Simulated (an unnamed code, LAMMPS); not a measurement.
# How settings change the result for liquid HfO2 at 3173 K (135 atoms), part 2 of 3

One fixed geometry of liquid HfO2 at 3173 K (135 atoms) is solved on a ladder of settings. A setting counts as converged where the r.m.s. difference of forces stays under 1 % of the r.m.s. force.

unnamed code; Kohn-Sham DFT, PBE, PAW (set soft_2), plane waves.

The cell: 45 Hf and 90 O. The starting topology of bonds comes from the classical model. Only the Γ point is sampled in the main run, in a cell whose shortest periodic width is 12 Å. Spin–orbit coupling is left out.

So far. Step 4 (Cutoff 600 eV): Forces differ from the reference by 3.9 meV/Å r.m.s., 0.23 % of their size, well within a tolerance of 1 %; the energy by -4.9 meV/atom.

**5. Functional r2SCAN (500 eV)**

The meta-GGA r2SCAN uses the kinetic energy density as well as the density and its gradient. Besides, the cutoff goes from 420 to 500 eV.

This step: Kohn-Sham DFT, r2SCAN, PAW (set soft_2), plane waves (unnamed code).

Contents of input.yaml:

```yaml
crystal:
  lattice:
    - [12.4477, 0.0, 0.0]
    - [0.0, 12.4477, 0.0]
    - [0.0, 0.0, 12.4477]
  atoms:
    [... the 135 atom lines of step 3 ...]
kpoints:
  mp_grid: { grid: [1, 1, 1] }
hamiltonian:
  xc: r2scan
scf:
  occupations: { method: gaussian, width: 0.05 }
output:
  forces: true
  stress: true
  populations: intrinsic
  dos:
    method: { smearing: { sigma: 0.08 } }
    de: 0.1
    projected: { site_lists: { Hf: [Hf], O: [O] } }
  eigenvalues: true
```

The run is started by

```console
$ dft run input.yaml --threads 16 --pin off --max-ram 31232MiB --backend cpu --events-out ev --progress --plain --runs-dir out
```

What it wrote:

```text
[...]
Crystal: 135 atoms, lattice volume = 1928.712 Å³
Basis set: ecut = 500 eV, 49029 PW (Γ), exchange–correlation on 384×384×384 points (64 copies of the dense FFT grid, shifted against one another)
Bands: 1026, of which v1, the nominal top of the filled ones, is band 855 counted from 1 (854 counted from 0)
Symmetry: 1 space group operations
[...]
k-points: 1
[...]
SCF iter   1: F=—  HF=-759347.221192 eV  |F-HF|=—  |Δ(HF+E_count)|=         —  Δρ=1.29e-2  dr2=4.06e0  dr2_τ=8.88e0  ethr=1.77e-3  ⟨swp⟩=5.0  Hψ=3180  notcnv=0  defer=120
[...]
SCF iter  11: F=—  HF=-759348.289922 eV  |F-HF|=—  |Δ(HF+E_count)|=   4.04e-7  Δρ=4.35e-6  dr2=3.59e-7  dr2_τ=4.16e-8  ethr=4.64e-11  ⟨swp⟩=2.0  Hψ=1717  notcnv=0  defer=163
SCF iter  12: F=-759348.289922 eV  HF=-759348.289922 eV  |F-HF|=4.60e-8  |Δ(HF+E_count)|=   1.62e-8  Δρ=1.95e-6  dr2=7.76e-8  dr2_τ=9.19e-9  ethr=5.85e-12  ⟨swp⟩=9.0  Hψ=4851  notcnv=0
SCF 1 converged in 12 iterations: F = -759348.289922 eV  dr2 = 7.76e-8
[...]
SCF converged after 12 iterations
Free energy (F): -759348.289922 eV
[...]
Internal energy: -759348.289922 eV  (E = F + TS)
E sigma→0 (E₀):  -759348.289922 eV
Fermi energy:    12.143615 eV
[...]
Σ components = -759348.289922   (vs F -759348.289922, Δ=0.00e0)
--- Forces (eV/Å), atoms counted from 1 ---
  atom   1  Hf     4.39520619    -0.17211191    -0.47168779
  atom   2  Hf    -3.04499473     0.55076664     1.33364314
  atom   3  Hf     0.82104151     0.45501954     0.35508927
  atom   4  Hf     2.02926990     3.45621656     0.99437904
[...]
atom 135  O      2.33950796    -2.39101143     1.17433695
  max |Σ_I F_I| component: 1.19e-4 eV/Å
--- Stress (GPa, compression-positive) ---
      -14.170035      -0.909450       0.143428
       -0.909450     -14.089643      -2.713210
        0.143427      -2.713210     -11.685377
  P = ⅓ Tr σ = -13.3150 GPa (-133.150 kbar)
--- Band table (eV) ---
[...]
--- intrinsic populations: 135 sites ---
  site symbol       q [e]
     0     Hf     24.4038
     1     Hf     24.4597
     2     Hf     24.4603
[...]
134      O      6.7498
  spilling = 0.000000 (of n_electrons = 1710.000000)
```

Elapsed: 24 s, on 16 threads of AMD EPYC 9R45, shared host; peak memory 8.2 GiB.

Forces differ from the reference by 113 meV/Å r.m.s., 6.6 % of their size; the pressure by -4.6 GPa and the gap by +0.26 eV. It took 24 s and 12 cycles; the reference's time can't be set against it, since the two runs asked for unlike analyses.

**6. Functional revPBE**

This functional strengthens the gradient correction of exchange, which tends to weaken binding against PBE.

This step: Kohn-Sham DFT, revPBE, PAW (set soft_2), plane waves (unnamed code).

input.yaml, the sections that differ from step 5:

```yaml
hamiltonian:
  xc: revpbe
output:
  forces: true
  stress: true
  populations: true
  dos:
    method: { smearing: { sigma: 0.15 } }
    de: 0.1
    projected: { site_lists: { Hf: [Hf], O: [O] } }
  eigenvalues: true
# crystal, kpoints, scf: as in step 5
```

What it wrote:

```text
[...]
Crystal: 135 atoms, lattice volume = 1928.712 Å³
Basis set: ecut = 420 eV, 37561 PW (Γ), exchange–correlation on 180×180×180 points (8 copies of the dense FFT grid, shifted against one another)
Bands: 1026, of which v1, the nominal top of the filled ones, is band 855 counted from 1 (854 counted from 0)
Symmetry: 1 space group operations
[...]
k-points: 1
[...]
SCF iter   1: F=—  HF=-759208.188495 eV  |F-HF|=—  |Δ(HF+E_count)|=         —  Δρ=7.00e-3  dr2=1.29e0  ethr=1.77e-3  ⟨swp⟩=5.0  Hψ=3180  notcnv=0  defer=117
[...]
SCF iter  13: F=—  HF=-759208.019528 eV  |F-HF|=—  |Δ(HF+E_count)|=   1.72e-7  Δρ=2.25e-6  dr2=1.02e-7  ethr=5.85e-12  ⟨swp⟩=11.0  Hψ=4543  notcnv=0
SCF iter  14: F=-759208.019528 eV  HF=-759208.019528 eV  |F-HF|=1.42e-8  |Δ(HF+E_count)|=   2.35e-8  Δρ=7.07e-7  dr2=1.33e-8  ethr=5.85e-12  ⟨swp⟩=4.0  Hψ=2753  notcnv=0
SCF 1 converged in 14 iterations: F = -759208.019528 eV  dr2 = 1.33e-8
[...]
SCF converged after 14 iterations
Free energy (F): -759208.019528 eV
[...]
Internal energy: -759208.019528 eV  (E = F + TS)
E sigma→0 (E₀):  -759208.019528 eV
Fermi energy:    12.448724 eV
[...]
Σ components = -759208.019528   (vs F -759208.019528, Δ=0.00e0)
--- Forces (eV/Å), atoms counted from 1 ---
  atom   1  Hf     4.35360223    -0.13418467    -0.57735294
  atom   2  Hf    -2.94083900     0.56206007     1.17062664
  atom   3  Hf     0.57699221     0.60887652     0.43158199
  atom   4  Hf     2.07327478     3.24624073     1.02962554
[...]
atom 135  O      2.06954427    -2.28464931     0.93662614
  max |Σ_I F_I| component: 6.11e-5 eV/Å
--- Stress (GPa, compression-positive) ---
       -6.669047      -0.995729       0.132246
       -0.995729      -6.740025      -2.463194
        0.132246      -2.463194      -4.590506
  P = ⅓ Tr σ = -5.9999 GPa (-59.999 kbar)
--- Band table (eV) ---
[...]
--- Löwdin populations: 135 sites ---
  site symbol       q [e]
     0     Hf     24.4617
     1     Hf     24.5232
     2     Hf     24.5230
[...]
134      O      6.6635
  spilling = 0.002931 (of n_electrons = 1710.000000)
```

Run time: 16 s. Hardware: 16 threads; peak memory 4.7 GiB; 3.7 min of CPU time.

Forces differ from the reference by 38 meV/Å r.m.s., 2.2 % of their size; the pressure by +2.7 GPa and the gap by +0.053 eV.

**7. K-mesh 2×2×2**

Large cells are often run on few k-points; this run checks whether the reference had enough.

This step: Kohn-Sham DFT, PBE, PAW (set soft_2), plane waves (unnamed code).

Edit input.yaml of step 6 so:

```diff
@@ -8,5 +8,5 @@
 kpoints:
-  mp_grid: { grid: [1, 1, 1] }
+  mp_grid: { grid: [2, 2, 2] }
 hamiltonian:
-  xc: revpbe
+  xc: pbe
 scf:
```

What it wrote:

```text
[...]
Crystal: 135 atoms, lattice volume = 1928.712 Å³
Basis set: ecut = 420 eV, 37561 PW (Γ), exchange–correlation on 180×180×180 points (8 copies of the dense FFT grid, shifted against one another)
Bands: 1026, of which v1, the nominal top of the filled ones, is band 855 counted from 1 (854 counted from 0)
Symmetry: 1 space group operations
[...]
k-points: 8
[...]
SCF iter   1: F=—  HF=-758696.174235 eV  |F-HF|=—  |Δ(HF+E_count)|=         —  Δρ=5.53e-3  dr2=8.26e-1  ethr=1.77e-3  ⟨swp⟩=5.0  Hψ=25437  notcnv=0  defer=957
[...]
SCF iter  12: F=—  HF=-758696.051981 eV  |F-HF|=—  |Δ(HF+E_count)|=   1.40e-7  Δρ=2.28e-6  dr2=1.15e-7  ethr=7.12e-11  ⟨swp⟩=3.0  Hψ=13210  notcnv=0  defer=1310
SCF iter  13: F=-758696.051981 eV  HF=-758696.051981 eV  |F-HF|=1.30e-8  |Δ(HF+E_count)|=   5.05e-8  Δρ=1.47e-6  dr2=4.39e-8  ethr=5.85e-12  ⟨swp⟩=11.0  Hψ=34079  notcnv=0
SCF 1 converged in 13 iterations: F = -758696.051981 eV  dr2 = 4.39e-8
[...]
SCF converged after 13 iterations
Free energy (F): -758696.051981 eV
[...]
Internal energy: -758696.051981 eV  (E = F + TS)
E sigma→0 (E₀):  -758696.051981 eV
Fermi energy:    12.267864 eV
[...]
Σ components = -758696.051981   (vs F -758696.051981, Δ=0.00e0)
--- Forces (eV/Å), atoms counted from 1 ---
  atom   1  Hf     4.32218646    -0.12653698    -0.54035300
  atom   2  Hf    -2.91981398     0.51938813     1.18470833
  atom   3  Hf     0.63427659     0.58171843     0.41784498
  atom   4  Hf     2.04216866     3.24253354     1.01294604
[...]
atom 135  O      2.10220951    -2.25360020     0.99131795
  max |Σ_I F_I| component: 6.89e-5 eV/Å
--- Stress (GPa, compression-positive) ---
       -9.369462      -0.970204       0.120874
       -0.970204      -9.414483      -2.480615
        0.120874      -2.480615      -7.222521
  P = ⅓ Tr σ = -8.6688 GPa (-86.688 kbar)
--- Band table (eV; the first three rows and the last of 8) ---
[...]
--- Löwdin populations: 135 sites ---
  site symbol       q [e]
     0     Hf     24.4813
     1     Hf     24.5397
     2     Hf     24.5400
[...]
134      O      6.6547
  spilling = 0.002930 (of n_electrons = 1710.000000)
```

Elapsed: 2.4 min, on 16 threads; peak memory 21 GiB.

The program notes that it cut back its work space to fit the memory limit.

Forces differ from the reference by 6.3 meV/Å r.m.s., 0.37 % of their size, within a tolerance of 1 %; the energy by -0.75 meV/atom and the gap by +0.0076 eV. It took 2.4 min and 13 cycles; the reference's time can't be set against it, since the two runs asked for unlike analyses.

**8. Support functions low**

The cell is solved in localised support functions.

This step: Kohn-Sham DFT, PBE, PAW (set soft_2), localised support functions (low) (unnamed code).

input.yaml, the sections that differ from step 7:

```yaml
kpoints:
  mp_grid: { grid: [1, 1, 1] }
scf:
  occupations: { method: gaussian, width: 0.05 }
  eigensolver: { kind: { support_functions: { accuracy: low } } }
  max_iter: 150
output:
  forces: true
  stress: true
  populations: true
  dos:
    method: { smearing: { sigma: 0.1 } }
    de: 0.1
    projected: { site_lists: { Hf: [Hf], O: [O] } }
  eigenvalues: true
# crystal, hamiltonian: as in step 7
```

What it wrote:

```text
Warning: scf.eigensolver.kind.support_functions: disabling space-group detection — the functions' gradient is summed over unrotated k-points, so no spatial operation reduces the k-mesh or symmetrises the density; time reversal is kept, so that k and −k are solved as one point where they differ and the mesh holds both, and exact exchange and, on two spinor components, a DFT+U term hold to it where the run has them: [...]
settings of this run that can trade accuracy for cost: scf.eigensolver.kind.support_functions; scf.eigensolver.kind.support_functions.accuracy: low [...]
[...]
Crystal: 135 atoms, lattice volume = 1928.712 Å³
Basis set: ecut = 420 eV, 37561 PW (Γ), exchange–correlation on 180×180×180 points (8 copies of the dense FFT grid, shifted against one another)
Bands: 1026, of which v1, the nominal top of the filled ones, is band 855 counted from 1 (854 counted from 0)
Symmetry: 1 space group operations
k-points: 1
[...]
SCF iter   1: F=—  HF=-758660.526489 eV  |F-HF|=—  |Δ(HF+E_count)|=         —  Δρ=7.88e-2  dr2=1.44e2  ethr=1.00e-1
[...]
SCF iter  16: F=—  HF=-758696.751581 eV  |F-HF|=—  |Δ(HF+E_count)|=   3.95e-3  Δρ=1.51e-5  dr2=3.73e-6  ethr=6.44e-10  κ⁻¹=1.7e-4(r=7)
SCF iter  17: F=-758696.754934 eV  HF=-758696.754940 eV  |F-HF|=5.60e-6  |Δ(HF+E_count)|=   3.36e-3  Δρ=8.10e-6  dr2=9.37e-7  ethr=2.18e-10
SCF 1 converged in 17 iterations: F = -758696.808816 eV  dr2 = 9.37e-7
[...]
output.dos: on the support functions the solved levels are converged up to 3.915 eV from the Fermi level, so that the curves end at 3.334 eV, below the run's highest bands: a larger scf.n_extra_bands or scf.max_iter (beside forces or a stress its default or more) can extend them
SCF converged after 17 iterations
Stability not checked: this state was not tested for a lower state beside it, because the mixer in use, unlike msr1, does not test its closes by its own steps (another_mixer; see scf.mixing.algorithm and scf.lower_state_search)
Free energy (F): -758696.808816 eV
[...]
Internal energy: -758696.808816 eV  (E = F + TS)
E sigma→0 (E₀):  -758696.808816 eV
Fermi energy:    12.268943 eV
[...]
Σ components = -758696.808816   (vs F -758696.808816, Δ=0.00e0)
--- Forces (eV/Å), atoms counted from 1 ---
  atom   1  Hf     4.31686709    -0.13810716    -0.53043274
  atom   2  Hf    -2.92755106     0.52592777     1.18785160
  atom   3  Hf     0.63969868     0.57620796     0.41925695
  atom   4  Hf     2.03210644     3.25297563     1.00558294
[...]
atom 135  O      2.10197975    -2.26318101     0.98363640
  max |Σ_I F_I| component: 5.87e-3 eV/Å
--- Stress (GPa, compression-positive) ---
       -9.404324      -0.963296       0.123338
       -0.963295      -9.447310      -2.483368
        0.123338      -2.483369      -7.262224
  P = ⅓ Tr σ = -8.7046 GPa (-87.046 kbar)
--- Band table (eV) ---
[...]
--- Löwdin populations: 135 sites ---
  site symbol       q [e]
     0     Hf     24.4815
     1     Hf     24.5401
     2     Hf     24.5412
[...]
134      O      6.6549
  spilling = 0.002943 (of n_electrons = 1710.000000)
[...]
```

Elapsed: 83 s, on 16 threads; peak memory 6.6 GiB.

The program notes that the band table was not solved further than the SCF left it and it switched symmetry off.

Keys that differ from the reference: support_functions.accuracy = "low" and scf.max_iter = 150.

Forces differ from the reference by 4.6 meV/Å r.m.s., 0.26 % of their size, well within a tolerance of 1 %; the energy by -6.4 meV/atom and the pressure by -0.029 GPa. It took 83 s and 17 cycles; the reference's time can't be set against it, since the two runs asked for unlike analyses. The two runs also began from different starting densities, which bears on cycles and time.

**9. Support functions medium**

The cell is solved in localised support functions. Besides, the program derives a nominal cutoff of 464 eV for this run, against the reference's 420.

This step: Kohn-Sham DFT, PBE, PAW (set soft_2), localised support functions (medium) (unnamed code).

Edit input.yaml of step 8 so:

```diff
@@ -13,3 +13,3 @@
   occupations: { method: gaussian, width: 0.05 }
-  eigensolver: { kind: { support_functions: { accuracy: low } } }
+  eigensolver: { kind: { support_functions: { accuracy: medium } } }
   max_iter: 150
```

What it wrote:

```text
[...]
Warning: basis.ecutwfc = 464 eV, auto-derived: no grid that the accuracy of the support functions lays serves the files at the lower one that their records recommend; a deck with other species or settings can derive another value
[...]
Crystal: 135 atoms, lattice volume = 1928.712 Å³
Basis set: ecut = 464 eV, 43723 PW (Γ), exchange–correlation on 180×180×180 points (8 copies of the dense FFT grid, shifted against one another)
Bands: 1026, of which v1, the nominal top of the filled ones, is band 855 counted from 1 (854 counted from 0)
Symmetry: 1 space group operations
k-points: 1
[...]
SCF iter   1: F=—  HF=-758660.533292 eV  |F-HF|=—  |Δ(HF+E_count)|=         —  Δρ=7.88e-2  dr2=1.44e2  ethr=1.00e-1
[...]
SCF iter  17: F=—  HF=-758696.754949 eV  |F-HF|=—  |Δ(HF+E_count)|=   3.36e-3  Δρ=8.12e-6  dr2=9.40e-7  ethr=2.19e-10  κ⁻¹=8.0e-5(r=7)
SCF iter  18: F=-758696.757848 eV  HF=-758696.757849 eV  |F-HF|=1.05e-6  |Δ(HF+E_count)|=   2.90e-3  Δρ=2.84e-6  dr2=1.72e-7  ethr=5.50e-11
SCF 1 converged in 18 iterations: F = -758696.808908 eV  dr2 = 1.72e-7
[...]
SCF converged after 18 iterations
[...]
Free energy (F): -758696.808908 eV
[...]
Internal energy: -758696.808908 eV  (E = F + TS)
E sigma→0 (E₀):  -758696.808908 eV
Fermi energy:    12.268982 eV
[...]
Σ components = -758696.808908   (vs F -758696.808908, Δ=0.00e0)
--- Forces (eV/Å), atoms counted from 1 ---
  atom   1  Hf     4.31689507    -0.13809927    -0.53037800
  atom   2  Hf    -2.92756279     0.52590539     1.18776358
  atom   3  Hf     0.63959849     0.57634871     0.41933591
  atom   4  Hf     2.03223553     3.25303792     1.00580830
[...]
atom 135  O      2.10200976    -2.26319393     0.98362156
  max |Σ_I F_I| component: 5.01e-3 eV/Å
--- Stress (GPa, compression-positive) ---
       -9.404221      -0.963310       0.123335
       -0.963309      -9.447342      -2.483395
        0.123335      -2.483395      -7.262218
  P = ⅓ Tr σ = -8.7046 GPa (-87.046 kbar)
--- Band table (eV) ---
[...]
--- Löwdin populations: 135 sites ---
  site symbol       q [e]
     0     Hf     24.4814
     1     Hf     24.5401
     2     Hf     24.5412
[...]
134      O      6.6549
  spilling = 0.002943 (of n_electrons = 1710.000000)
[...]
```

Run time: 89 s. Hardware: 16 threads; peak memory 6.6 GiB.

Keys that differ from the reference: support_functions.accuracy = "medium" and scf.max_iter = 150.

Forces differ from the reference by 4.5 meV/Å r.m.s., 0.26 % of their size, well within a tolerance of 1 %; the energy by -6.4 meV/atom and the pressure by -0.029 GPa. It took 89 s and 18 cycles; the reference's time can't be set against it, since the two runs asked for unlike analyses. The two runs also began from different starting densities, which bears on cycles and time.

**10. Dispersion D3(BJ)+ATM**

Semilocal functionals miss long-range dispersion, so a term for it is added. Such a term doesn't depend on the density, so the levels stay.

This step: Kohn-Sham DFT, PBE+D3(BJ) with three-body term, PAW (set soft_2), plane waves (unnamed code).

Edit input.yaml of step 9 so:

```diff
@@ -11,6 +11,5 @@
   xc: pbe
+  dispersion: d3bjatm
 scf:
   occupations: { method: gaussian, width: 0.05 }
-  eigensolver: { kind: { support_functions: { accuracy: medium } } }
-  max_iter: 150
 output:
```

What it wrote:

```text
[...]
Crystal: 135 atoms, lattice volume = 1928.712 Å³
Basis set: ecut = 420 eV, 37561 PW (Γ), exchange–correlation on 180×180×180 points (8 copies of the dense FFT grid, shifted against one another)
Bands: 1026, of which v1, the nominal top of the filled ones, is band 855 counted from 1 (854 counted from 0)
Symmetry: 1 space group operations
[...]
k-points: 1
[...]
SCF iter   1: F=—  HF=-758719.103732 eV  |F-HF|=—  |Δ(HF+E_count)|=         —  Δρ=5.55e-3  dr2=8.32e-1  ethr=1.77e-3  ⟨swp⟩=5.0  Hψ=3176  notcnv=0  defer=119
[...]
SCF iter  12: F=—  HF=-758718.986892 eV  |F-HF|=—  |Δ(HF+E_count)|=   1.32e-7  Δρ=2.25e-6  dr2=1.11e-7  ethr=7.16e-11  ⟨swp⟩=3.0  Hψ=1649  notcnv=0  defer=166
SCF iter  13: F=-758718.986892 eV  HF=-758718.986892 eV  |F-HF|=1.36e-8  |Δ(HF+E_count)|=   4.83e-8  Δρ=1.46e-6  dr2=4.35e-8  ethr=5.85e-12  ⟨swp⟩=11.0  Hψ=4375  notcnv=0
SCF 1 converged in 13 iterations: F = -758718.986892 eV  dr2 = 4.35e-8
[...]
SCF converged after 13 iterations
Free energy (F): -758718.986892 eV
[...]
Internal energy: -758718.986892 eV  (E = F + TS)
E sigma→0 (E₀):  -758718.986892 eV
Fermi energy:    12.268781 eV
[...]
Σ components = -758718.986892   (vs F -758718.986892, Δ=0.00e0)
--- Forces (eV/Å), atoms counted from 1 ---
  atom   1  Hf     4.31717465    -0.13884494    -0.53076355
  atom   2  Hf    -2.92106346     0.52768365     1.19043760
  atom   3  Hf     0.64245280     0.58147900     0.42960592
  atom   4  Hf     2.03050187     3.24964811     1.00941978
[...]
atom 135  O      2.10486734    -2.26858021     0.98521598
  max |Σ_I F_I| component: 5.73e-5 eV/Å
--- Stress (GPa, compression-positive) ---
      -11.257189      -0.964133       0.121009
       -0.964133     -11.290929      -2.479777
        0.121009      -2.479777      -9.103987
  P = ⅓ Tr σ = -10.5507 GPa (-105.507 kbar)
--- Band table (eV) ---
[...]
--- Löwdin populations: 135 sites ---
  site symbol       q [e]
     0     Hf     24.4811
     1     Hf     24.5397
     2     Hf     24.5408
[...]
134      O      6.6553
  spilling = 0.002931 (of n_electrons = 1710.000000)
```

The job ended after 15 s (16 threads; peak memory 4.8 GiB; 3.5 min of CPU time).

Forces differ from the reference by 4.1 meV/Å r.m.s., 0.24 % of their size; the pressure by -1.9 GPa.

(Part 2 of 3 ends here.)

[Logs are printed without paths, hosts, clocks, repeated set-up lines and the standing remarks that a program may print on its own settings, such as how far it seeks lower states.]

[Hosts, paths, dates, database ids (printed as entryN), source tags and the programs' standing remarks are cut or masked in the printed files.]
